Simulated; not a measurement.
# Calculated records

```
! title: CaO (model cell, started as wurtzite): relaxing the cell for a phonon run
! method: DFT PBEsol, scalar-relativistic, plane waves, PAW; PAW set soft_1
! program: unnamed code
! settings of one run: cutoff 420 eV, 9×9×6 k-mesh, fixed occupations, PAW set soft 1
! cost: 5 runs, 26 s in all on 4 threads of Arm Neoverse V1, shared host (the runs of this entry)
! notes: The structure was built from a prototype and need not be the compound’s stable phase. The relaxed cell left the space group of the starting entry, even within 0.1 Å, so it may not be the phase that the entry, or a measurement on it, describes. The PAW files were made for PBE and serve the other functionals too. The starting cell was built on a prototype and not taken from a measurement, so the phase need not exist.
! space group after relaxation (within 0.01 Å): P6_3/mmc
! lattice constant a: 3.956 Å
! lattice constant b: 3.956 Å
! lattice constant c: 4.743 Å
! volume per atom: 16.1 Å³
! gap on the k-mesh: 3.14 eV
CELL_PARAMETERS angstrom
3.95572 0.00000 0.00000
-1.97786 3.42575 0.00000
0.00000 0.00000 4.74289
ATOMIC_POSITIONS crystal
Ca 0.33333 0.66667 0.93750
Ca 0.66667 0.33333 0.43750
O 0.33333 0.66667 0.43750
O 0.66667 0.33333 0.93750
```

[Logs are printed without paths, hosts, clocks, repeated set-up lines and the standing remarks that a program may print on its own settings, such as how far it seeks lower states.]

[Hosts, paths, dates, database ids (printed as entryN), source tags and the programs' standing remarks are cut or masked in the printed files.]
